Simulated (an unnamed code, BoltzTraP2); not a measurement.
**Strain and the band edges of Sc2AsP (invented, CuAu-ordered zincblende type)**

Aim: how do the band edges of Sc2AsP (invented, CuAu-ordered zincblende type) move and split under small strains? The cell was relaxed beforehand at this level; its volume lies 26.8 % under that of the starting entry.

Calculated with the unnamed code; DFT PBEsol, scalar-relativistic, plane waves, PAW.

## 1. The starting structure

The structure is tetragonal, space group P-4m2 (No. 115). Conventional cell: a = 4.213 Å, b = 4.213 Å, c = 5.940 Å, α = 90.00°, β = 90.00°, γ = 90.00°. Nearest to P lie 4 Sc at 2.55 Å. As has 4 Sc at 2.61 Å nearest. Nearest to Sc lie 2 P at 2.55 Å and 2 As at 2.61 Å. Farther neighbours are not listed.

## 2. Tighter thresholds

The runs that follow take small differences, which need a base closer to rest than an ordinary relaxation gives.

File input.yaml:

```yaml
crystal:
  lattice:
    - [4.2130544208, 0.0, 0.0]
    - [0.0, 4.2130544208, 0.0]
    - [0.0, 0.0, 5.9398218516]
  atoms:
    - { symbol: P, position: [0.0, 0.0, 0.0] }
    - { symbol: As, position: [0.5, 0.5, 0.5] }
    - { symbol: Sc, position: [0.0, 0.5, 0.2405501075] }
    - { symbol: Sc, position: [0.5, 0.0, 0.7594498925] }
kpoints:
  mp_grid: { grid: [6, 6, 6] }
hamiltonian:
  xc: pbesol
scf:
  occupations: { method: fixed }
output:
  forces: true
  stress: true
  eigenvalues: true
relax:
  adjacent_minimum: "off"
  f_tol: 0.001
  max_steps: 60
  cell: { stress_tol: 0.01 }
```

Launch:

```console
$ dft run input.yaml --threads 2 --pin off --max-ram 5120MiB --backend cpu --events-out ev --progress --plain --runs-dir out
```

Numbers of over 12 decimals in the logs are rounded to 6 here.

Log:

```text
Engine: dft, x86_64-unknown-linux-gnu
Pseudopotentials: kind: paw
Pseudopotential: P, paw, valence charge 5, recommended cutoff 420 eV (normal), P.paw
Pseudopotential: As, paw, valence charge 15, recommended cutoff 420 eV (normal), As.paw
Pseudopotential: Sc, paw, valence charge 11, recommended cutoff 420 eV (normal), Sc.paw
Functional definition: PBEsol
  exchange = pbesol_x
[...]
F+E_penalty+E_count = -9779.28165603 eV   max|allowed force component| = 9.558e-4 eV/Å   (the final SCF, on the basis selected at the relaxed cell)
  cell:  # Å, volume = 105.4391 Å³
    - [4.216635, 0.0, 0]
    - [0.0, 4.216635, 0.0]
    - [0, 0.0, 5.930204]
  atoms:
    - { symbol: P, position: [0, 0.0, 0] }
    - { symbol: As, position: [0.5, 0.5, 0.500000] }
    - { symbol: Sc, position: [0, 0.5, 0.240541] }
    - { symbol: Sc, position: [0.5, 0.0, 0.759459] }
[key lines of the parts left out:]
SCF converged after 5 iterations
Free energy (F): -9779.281656 eV
Fermi energy:    5.539230 eV
P = ⅓ Tr σ = -0.0030 GPa (-0.030 kbar)
```

Run time: 14 s. Hardware: 2 threads of Intel Xeon 6975P-C (Granite Rapids), shared host; peak memory 0.48 GiB.

Relaxation path:

```tsv
step	energy less that of the first step (eV)	largest force component (eV/Å)	pressure (GPa)	volume (Å³)
1	0.0000	0.0011	0.00	105.43
2	0.0000	0.0010	0.00	105.44
3	0.0000	0.0016	-0.01	105.45
4	0.0000	0.0010	0.00	105.44
5*	0.0000	0.0010	0.00	105.44
```

Relaxation steps marked * repeat the geometry before them on a plane-wave basis chosen anew for their cell, so energy and pressure can jump there.

The run keeps the 8 symmetry operations that it works with, so distortions that break them were not tested.

```tsv
conventional cell, symmetrised	before	after	change
a (Å)	4.213	4.217	+0.1 %
b (Å)	4.213	4.217	+0.1 %
c (Å)	5.940	5.930	-0.2 %
volume (Å³/atom)	26.36	26.36	+0.0 %
```

Final coordinates:

```xyz
4
Lattice="4.2166 0.0000 0.0000 0.0000 4.2166 0.0000 0.0000 0.0000 5.9302" Properties=species:S:1:pos:R:3 pbc="T T T"
P     0.0000    0.0000    0.0000
As    2.1083    2.1083    2.9651
Sc    0.0000    2.1083    1.4265
Sc    2.1083    0.0000    4.5037
```

This step gave:

```yaml
free_energy: -9779.2817 eV
pressure: -0.003041 GPa
energy_per_atom: -2444.8204 eV
volume_per_atom: 26.36 Å³
vbm_k: 0, 0, 0
cbm_k: -0.5, -0.5, 0
gap_on_the_ground_state_mesh: 1.354 eV
direct_gap_on_the_ground_state_mesh: 1.382 eV
```

The cell grew by 0.0 % in volume.

## 3. Effective masses

Central differences along 13 directions give the curvature at each extremum. Two step lengths are used, which the caption names.

File input.yaml:

```yaml
crystal:
  lattice:
    - [4.2166350442, 0.0, 0.0]
    - [0.0, 4.2166350442, 0.0]
    - [0.0, 0.0, 5.9302040237]
  atoms:
    - { symbol: P, position: [0.0, 0.0, 0.0] }
    - { symbol: As, position: [0.5, 0.5, 0.5] }
    - { symbol: Sc, position: [0.0, 0.5, 0.2405413172] }
    - { symbol: Sc, position: [0.5, 0.0, 0.7594586828] }
kpoints:
  mp_grid: { grid: [6, 6, 6] }
hamiltonian:
  xc: pbesol
scf:
  occupations: { method: gaussian, width: 0.01 }
  n_extra_bands: 10
output:
  eigenvalues: true
  eigenstates:
    kpoints:
      - [-0.5, -0.5, 0.0]
      - [-0.494631214, -0.5, 0.0]
      - [-0.5, -0.494631214, 0.0]
      - [-0.5, -0.5, 0.00755057]
      - [-0.496203695, -0.496203695, 0.0]
      - [-0.496203695, -0.503796305, 0.0]
      - [-0.496203695, -0.5, 0.005339059]
      - [-0.496203695, -0.5, -0.005339059]
      [... 204 more points cut here ...]
checkpoint:
  read: start.run
  write: ck
  compress: false
  write_wavefunctions: false
  write_every: 100000
```

Log:

```text
Warning: checkpoint.read: basis.xc_grid differs: saved 2, current 1 (points along each axis for each point of the dense box; where the key is left out runs that use forces, runs that use the stress, dielectric runs by a finite field, finite-displacement phonons, runs of phonons.displacement_patterns under a GGA or a meta-GGA, phonons by method: dfpt, dielectric runs by the response, runs on support functions, runs on [...]
[...]
--- Band table (eV; the first three rows and the last of 40) ---
  k-point 0: bands = [... 17 lower, 4.9152, 4.9775, 5.5392, 5.5392, 6.9907, 8.3228, 8.3682, 8.6356, ... 6 higher]
  k-point 1: bands = [... 17 lower, 4.9308, 4.9308, 5.4923, 5.4923, 7.0572, 8.2576, 8.3587, 8.9270, ... 6 higher]
  k-point 2: bands = [... 17 lower, 4.9706, 4.9706, 5.3928, 5.3928, 7.2628, 7.9692, 8.4551, 8.8140, ... 6 higher]
  k-point 39: bands = [... 17 lower, 4.4368, 4.4368, 5.3227, 5.3386, 7.0197, 7.2138, 8.2183, 8.2183, ... 6 higher]
[key lines of the parts left out:]
SCF converged after 6 iterations
Free energy (F): -9779.281657 eV
Fermi energy:    6.216375 eV
```

Wall time 12 s (2 threads); peak memory 0.64 GiB.

This step gave:

```
gap                             : 1.354 eV
least direct gap at the extrema : 1.382 eV
```

Principal masses from central differences at 0.008 and 0.03 1/Å; none where several bands meet, where no mass tensor could be fitted or where the gap at the point is too small for a parabola. Band extrema:

```tsv
band	point	k1	k2	k3	valleys in the zone	degeneracy	E - E_VBM (eV)	direct gap there (eV)	m1 (m_e)	m2 (m_e)	m3 (m_e)	DOS mass of one valley (m_e)	conductivity mass (m_e)	non-parabolicity (1/eV)
conduction	M	-0.5	-0.5	0	1	1	1.354	1.382	2.08	2.08	2.88	2.32	2.29	-
conduction	Γ	0	0	0	1	1	1.451	1.451	1.8	3.22	3.22	2.65	2.55	-
valence	Γ	0	0	0	1	2	0	1.451	-	-	-	-	-	-
valence	M	-0.5	-0.5	0	1	1	-0.0277	1.382	1.51	1.51	2.57	1.8	1.75	-
```

The refined gap is 1.354 eV, within a few meV of the value on the ground-state mesh.

## 4. Strained cell: uniform, +0.5 %

Uniform scaling of the cell gives the volume potentials and the stiffness against it.

The cell differs from the one that the last finished run ended in (a 4.217 → 4.238 Å, b 4.217 → 4.238 Å, c 5.930 → 5.960 Å).

File input.yaml:

```yaml
crystal:
  lattice:
    - [4.2377182194, 0.0, 0.0]
    - [0.0, 4.2377182194, 0.0]
    - [0.0, 0.0, 5.9598550438]
  atoms:
    - { symbol: P, position: [0.0, 0.0, 0.0] }
    - { symbol: As, position: [0.5, 0.5, 0.5] }
    - { symbol: Sc, position: [0.0, 0.5, 0.2405413172] }
    - { symbol: Sc, position: [0.5, 0.0, 0.7594586828] }
kpoints:
  mp_grid: { grid: [6, 6, 4] }
hamiltonian:
  xc: pbesol
scf:
  occupations: { method: gaussian, width: 0.01 }
  n_extra_bands: 8
output:
  forces: true
  stress: true
  eigenvalues: true
  eigenstates: { kpoints: [[0.5, 0.5, 0.0], [0.0, 0.0, 0.0], [0.0, 0.0, 0.0]] }
  write_potential: true
  volumetric_format: npy
relax:
  adjacent_minimum: "off"
  f_tol: 0.002
  max_steps: 30
```

Log:

```text
[...]
k-point 29: bands = [... 17 lower, 4.3012, 4.3012, 5.1789, 5.1946, 6.8799, 7.0715, 8.0468, 8.0468, ... 4 higher]
--- Relaxed structure (2 steps of the walk, 2 accepted, 0 SCFs on fresh bases) ---
  F+E_penalty+E_count = -9779.27696848 eV   max|allowed force component| = 2.746e-4 eV/Å
  atoms:
    - { symbol: P, position: [0.0, 0.0, 0.0] }
    - { symbol: As, position: [0.5, 0.5, 0.5] }
    - { symbol: Sc, position: [0.0, 0.5, 0.2405413172] }
    - { symbol: Sc, position: [0.5, 0.0, 0.7594586828] }
[key lines of the parts left out:]
SCF converged after 6 iterations
Free energy (F): -9779.276968 eV
Fermi energy:    6.076320 eV
P = ⅓ Tr σ = -0.9216 GPa (-9.216 kbar)
```

Elapsed: 4.8 s, on 2 threads; peak memory 0.46 GiB.

No atom moved by 0.005 Å in the relaxation.

From the run's Fermi level; bands 1 to 21 are filled. Levels at the listed points:

```tsv
k1	k2	k3	band 19 (eV)	band 20 (eV)	band 21 (eV)	band 22 (eV)	band 23 (eV)	band 24 (eV)
0.5	0.5	0	-0.7241	-0.7199	-0.7128	0.6842	0.8707	2.346
0	0	0	-1.228	-0.6843	-0.6843	0.7803	2.077	2.121
0	0	0	-1.228	-0.6843	-0.6843	0.7803	2.077	2.121
```

The pressure is -0.92 GPa.

## 5. Strained cell: uniform, -0.5 %

The opposite sign, so that central differences cancel the even orders.

The cell differs from the one that the last finished run ended in (a 4.238 → 4.196 Å, b 4.238 → 4.196 Å, c 5.960 → 5.901 Å).

Changes to input.yaml since step 4:

```diff
@@ -2,5 +2,5 @@
   lattice:
-    - [4.2377182194, 0.0, 0.0]
-    - [0.0, 4.2377182194, 0.0]
-    - [0.0, 0.0, 5.9598550438]
+    - [4.195551869, 0.0, 0.0]
+    - [0.0, 4.195551869, 0.0]
+    - [0.0, 0.0, 5.9005530036]
   atoms:
```

Log:

```text
[...]
Crystal: 4 atoms, lattice volume = 103.865 Å³
Basis set: ecut = 420 eV, 1983 PW (Γ), exchange–correlation on 60×60×80 points (8 copies of the dense FFT grid, shifted against one another)
Bands: 29, of which v1, the nominal top of the filled ones, is band 21 counted from 1 (20 counted from 0)
Symmetry: 8 space group operations
[...]
k-point 29: bands = [... 17 lower, 4.5755, 4.5755, 5.4695, 5.4859, 7.1617, 7.3584, 8.3926, 8.3926, ... 4 higher]
--- Relaxed structure (2 steps of the walk, 2 accepted, 0 SCFs on fresh bases) ---
  F+E_penalty+E_count = -9779.27689409 eV   max|allowed force component| = 1.424e-3 eV/Å
  atoms:
    - { symbol: P, position: [0.0, 0.0, 0.0] }
    - { symbol: As, position: [0.5, 0.5, 0.500000] }
    - { symbol: Sc, position: [0.0, 0.5, 0.240541] }
    - { symbol: Sc, position: [0.5, 0.0, 0.759459] }
[key lines of the parts left out:]
SCF converged after 6 iterations
Free energy (F): -9779.276894 eV
Fermi energy:    6.359149 eV
P = ⅓ Tr σ = 0.9746 GPa (9.746 kbar)
```

It took 4.6 s on 2 threads; peak memory 0.43 GiB.

No atom moved by 0.005 Å in the relaxation.

From the run's Fermi level; bands 1 to 21 are filled. Levels at the listed points:

```tsv
k1	k2	k3	band 19 (eV)	band 20 (eV)	band 21 (eV)	band 22 (eV)	band 23 (eV)	band 24 (eV)
0.5	0.5	0	-0.7073	-0.7022	-0.6964	0.6693	0.8577	2.433
0	0	0	-1.25	-0.6694	-0.6694	0.7677	2.136	2.183
0	0	0	-1.25	-0.6694	-0.6694	0.7677	2.136	2.183
```

The pressure is 0.97 GPa.

## 6. Strained cell: along x, +0.5 %

A stretch along x gives the potentials and stresses for that axis.

The cell differs from the one that the last finished run ended in (a 4.196 → 4.238 Å, b 4.196 → 4.217 Å, c 5.901 → 5.930 Å).

Changes to input.yaml since step 5:

```diff
@@ -2,5 +2,5 @@
   lattice:
-    - [4.195551869, 0.0, 0.0]
-    - [0.0, 4.195551869, 0.0]
-    - [0.0, 0.0, 5.9005530036]
+    - [4.2377182194, 0.0, 0.0]
+    - [0.0, 4.2166350442, 0.0]
+    - [0.0, 0.0, 5.9302040237]
   atoms:
```

Log:

```text
[...]
Crystal: 4 atoms, lattice volume = 105.966 Å³
Basis set: ecut = 420 eV, 2055 PW (Γ), exchange–correlation on 60×60×80 points (8 copies of the dense FFT grid, shifted against one another)
Bands: 29, of which v1, the nominal top of the filled ones, is band 21 counted from 1 (20 counted from 0)
Symmetry: 4 space group operations
[...]
k-point 47: bands = [... 17 lower, 4.3896, 4.3964, 5.2752, 5.2899, 6.9759, 7.1696, 8.1517, 8.1627, ... 4 higher]
--- Relaxed structure (4 steps of the walk, 4 accepted, 0 SCFs on fresh bases) ---
  F+E_penalty+E_count = -9779.28099007 eV   max|allowed force component| = 6.113e-5 eV/Å
  atoms:
    - { symbol: P, position: [0.0, 0.0, -0.000568121] }
    - { symbol: As, position: [0.5, 0.5, 0.499456] }
    - { symbol: Sc, position: [0.0, 0.5, 0.241049] }
    - { symbol: Sc, position: [0.5, 0.0, 0.760063] }
[key lines of the parts left out:]
SCF converged after 6 iterations
Free energy (F): -9779.280990 eV
Fermi energy:    6.174167 eV
P = ⅓ Tr σ = -0.3177 GPa (-3.177 kbar)
```

Elapsed: 13 s, on 2 threads; peak memory 0.47 GiB; 25 s of CPU time.

Hardly anything moved in the relaxation; the energy changed by under 0.2 meV an atom.

From the run's Fermi level; bands 1 to 21 are filled. Levels at the listed points:

```tsv
k1	k2	k3	band 19 (eV)	band 20 (eV)	band 21 (eV)	band 22 (eV)	band 23 (eV)	band 24 (eV)
0.5	0.5	0	-0.7191	-0.7133	-0.7076	0.673	0.8602	2.362
0	0	0	-1.237	-0.7086	-0.673	0.7756	2.087	2.142
0	0	0	-1.237	-0.7086	-0.673	0.7756	2.087	2.142
```

## 7. Strained cell: along x, -0.5 %

The opposite sign, so that central differences cancel the even orders.

The cell differs from the one that the last finished run ended in (a 4.238 → 4.196 Å).

Changes to input.yaml since step 6:

```diff
@@ -2,3 +2,3 @@
   lattice:
-    - [4.2377182194, 0.0, 0.0]
+    - [4.195551869, 0.0, 0.0]
     - [0.0, 4.2166350442, 0.0]
```

Log:

```text
[...]
Crystal: 4 atoms, lattice volume = 104.912 Å³
Basis set: ecut = 420 eV, 2011 PW (Γ), exchange–correlation on 60×60×80 points (8 copies of the dense FFT grid, shifted against one another)
Bands: 29, of which v1, the nominal top of the filled ones, is band 21 counted from 1 (20 counted from 0)
Symmetry: 4 space group operations
[...]
--- Relaxed structure (4 steps of the walk, 4 accepted, 0 SCFs on fresh bases) ---
  F+E_penalty+E_count = -9779.28100290 eV   max|allowed force component| = 3.447e-4 eV/Å
  atoms:
    - { symbol: P, position: [0.0, 0.0, 0.000574426] }
    - { symbol: As, position: [0.500000, 0.500000, 0.500547] }
    - { symbol: Sc, position: [0.0, 0.500000, 0.240010] }
    - { symbol: Sc, position: [0.500000, 0.0, 0.758868] }
[key lines of the parts left out:]
SCF converged after 6 iterations
Free energy (F): -9779.281003 eV
Fermi energy:    6.277347 eV
P = ⅓ Tr σ = 0.3170 GPa (3.170 kbar)
```

Run time: 13 s. Hardware: 2 threads; peak memory 0.51 GiB; 25 s of CPU time.

No atom moved by 0.005 Å in the relaxation.

From the run's Fermi level; bands 1 to 21 are filled. Levels at the listed points:

```tsv
k1	k2	k3	band 19 (eV)	band 20 (eV)	band 21 (eV)	band 22 (eV)	band 23 (eV)	band 24 (eV)
0.5	0.5	0	-0.7278	-0.726	-0.7205	0.6629	0.851	2.387
0	0	0	-1.259	-0.6993	-0.6629	0.7544	2.108	2.143
0	0	0	-1.259	-0.6993	-0.6629	0.7544	2.108	2.143
```

(Continued in part 2 of 2.)

[Launcher and loader lines and one remark on files are left out of these logs.]

[Logs are printed without paths, hosts, clocks, repeated set-up lines and the standing remarks that a program may print on its own settings, such as how far it seeks lower states.]

[Hosts, paths, dates, database ids (printed as entryN), source tags and the programs' standing remarks are cut or masked in the printed files.]
